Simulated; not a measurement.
# Bi monolayer under uniaxial strain along a, the zigzag direction, with the width clamped, part 3 of 3

Wanted: the shifts of the zone-centre modes of Bi monolayer with strain.

DFT PBE, scalar-relativistic, plane waves, PAW; PAW set soft_1.

So far, highest optical mode at the zone centre (no LO-TO term) (cm⁻¹): step 4 (zone-centre response at rest) 140; step 6 (strain 5 %) 136.

### Step 7. A member of the series: uniaxial strain of -3 % along a, the zigzag direction, with the width clamped (continued)

Step by step:

```
step  energy less that of the first step (eV)  largest force component (eV/Å)
   1                                   0.0000                          0.0697
   2                                   0.0004                          0.1126
   3                                  -0.0005                          0.0028
   4                                  -0.0005                          0.0005
```

Relaxation step 2 was tried and not accepted.

The run keeps the 4 symmetry operations that it works with, so distortions that break them were not tested.

The relaxed structure:

```
Bi
1.0
     4.21083    0.00000    0.00000
    -2.10541    3.75947    0.00000
     0.00000    0.00000   27.26000
Bi
2
Cartesian
  0.0000 2.5181 10.8760
  2.1054 1.2414 9.1240
```

This step gave:

* gap on the k-mesh: 0.4434 eV
* area per atom: 7.915 Å²

The largest force component left is 0.47 meV/Å.

### Step 8. Zone-centre modes of the member: uniaxial strain of -3 % along a, the zigzag direction, with the width clamped

The zone-centre modes follow for uniaxial strain of -3 % along a, the zigzag direction, with the width clamped.

input.yaml reads:

```yaml
crystal:
  lattice:
    - [4.2108282918, 0.0, 0.0]
    - [-2.1054141459, 3.7594683212, 0.0]
    - [0.0, 0.0, 27.26]
  atoms:
    - { symbol: Bi, position: [0.3348986467, 0.6697972934, 0.3989740889] }
    - { symbol: Bi, position: [0.6651013533, 0.3302027066, 0.3347016264] }
  periodic: [true, true, false]
kpoints:
  mp_grid: { grid: [9, 9, 1] }
hamiltonian:
  xc: pbe
  pseudopotentials: { kind: paw, paw: { folder: soft_1 } }
scf:
  occupations: { method: fixed }
output:
  eigenvalues: true
phonons:
  method: dfpt
```

Command:

```
> dft run input.yaml --threads 4 --pin off --max-ram 16384MiB --backend cpu --events-out ev --progress --plain --runs-dir out
```

Numbers of over 12 decimals in the logs are rounded to 6 here.

What it wrote:

```text
[...]
Crystal: 2 atoms, lattice volume = 431.539 Å³
Basis set: ecut = 420 eV, 8413 PW (Γ), exchange–correlation on 60×60×384 points (8 copies of the dense FFT grid, shifted against one another)
Bands: 19, of which v1, the nominal top of the filled ones, is band 15 counted from 1 (14 counted from 0)
Symmetry: 4 space group operations
[...]
k-point 24: bands = [... 11 lower, -13.3396, -6.7567, -6.7066, -5.2569, -2.1306, -2.1021, -1.0107, 1.0728]
  ° read free of the cell's end (the report's vacuum.weakly_bound_levels)
[...]
ASR residual: 1.934e-4 → 0.000e0 eV/Å²; symmetrization residual: 4.079e-5 eV/Å²
[...]
ASR residual per site (eV/Å²): 1.93e-4 1.89e-4
  Γ frequencies (cm⁻¹): 0.00 0.00 0.00 112.59 113.55 142.13
[...]
[key lines of the parts left out:]
SCF converged after 9 iterations
Free energy (F): -24798.236903 eV
Fermi energy:    -3.874217 eV
```

It took 31 s on 4 threads of Arm Neoverse V2, shared host; peak memory 1.2 GiB; 1.9 min of CPU time.

This step gave:

```
sum-rule residual before enforcement                    : 1.93e-4 eV/Å²
highest optical mode at the zone centre (no LO-TO term) : 142.1 cm⁻¹
lowest optical zone-centre mode                         : 112.6 cm⁻¹
```

Patterns of degenerate modes are one choice out of their space. Modes at Γ:

```
mode  frequency (cm⁻¹)  symmetry
   1               0.0  acoustic
   2               0.0  acoustic
   3               0.0  acoustic
   4             112.6        Ag
   5             113.5        Bg
   6             142.1        Ag
```

The lowest optical mode is real, 113 cm⁻¹, and the highest lies at 142.1 cm⁻¹.

### Step 9. The series together

The members are set side by side, also those not shown above.

Energies are extrapolated to zero smearing, and E0 is that at rest; the cell is clamped and the atoms are relaxed. State of the crystal along the series:

```csv
strain (%),E - E0 (meV/atom),gap on mesh (eV)
-3,6.024,0.4434
-2,2.619,0.4924
-1,0.6419,0.535
0,0,0.5713
1,0.613,0.5335
2,2.404,0.4964
3,5.303,0.4594
4,9.243,0.4232
5,14.17,0.3869
```

Optical modes are counted from below at rest and tracked from member to member by their patterns, and modes that stay within 0.3 cm⁻¹ of each other stand once; labels, where given, are those at rest, then, where named, those of the strained cell; the cell is clamped and the atoms are relaxed. Optical modes along the series:

```
strain (%)  optical mode 1 Eg to Bg single part (cm⁻¹)  optical mode 2 Eg to Ag single part (cm⁻¹)  optical mode 3 A1g to Ag (cm⁻¹)
        -3                                       113.5                                       112.6                            142.1
        -2                                         113                                       112.3                            141.3
        -1                                       112.4                                         112                            140.5
         0                                       111.8                                       111.8                            139.7
         1                                         111                                       111.4                            138.8
         2                                       110.2                                         111                              138
         3                                       109.2                                       110.7                            137.1
         4                                       108.2                                       110.3                            136.3
         5                                       107.2                                       109.8                            135.5
```

Value and slope at zero strain of a cubic (a lower polynomial where under five rows exist) through the rows within 2 % of rest. Slopes at rest:

```csv
mode,frequency (cm⁻¹),shift per percent of strain (cm⁻¹)
optical mode 1 Eg to Bg single part,111.8,-0.71
optical mode 2 Eg to Ag single part,111.7,-0.32
optical mode 3 A1g to Ag,139.6,-0.83
```

### Step 10. Summary of results

```
members                                                          : 9
highest optical mode at the zone centre (no LO-TO term), at rest : 139.7 cm⁻¹
optical mode 1 Eg to Bg single part, shift per percent           : -0.71 cm⁻¹
optical mode 2 Eg to Ag single part, shift per percent           : -0.32 cm⁻¹
optical mode 3 A1g to Ag, shift per percent                      : -0.83 cm⁻¹
```

What this shows: The strain lowers the symmetry: the level at 111.8 cm⁻¹ splits, into 107.2 and 109.8 cm⁻¹ at +5 %. The fastest shift in the table of slopes is -0.8 cm⁻¹ for each percent (optical mode 3 A1g to Ag). The width is clamped, so the contraction across the strain that a free sheet shows is left out. These are harmonic frequencies at zero temperature: anharmonic shifts, linewidths and thermal expansion are left out. Spin-orbit coupling is left out, which can matter for the heavy elements here. The starting cell was built on a prototype and not taken from a measurement. Only the zone centre was solved, so an instability at another wavevector cannot show here. In a sheet the LO-TO splitting vanishes at the zone centre, so no such term is missing here.

[Logs are printed without paths, hosts, clocks, repeated set-up lines and the standing remarks that a program may print on its own settings, such as how far it seeks lower states.]

[Hosts, paths, dates, database ids (printed as entryN), source tags and the programs' standing remarks are cut or masked in the printed files.]
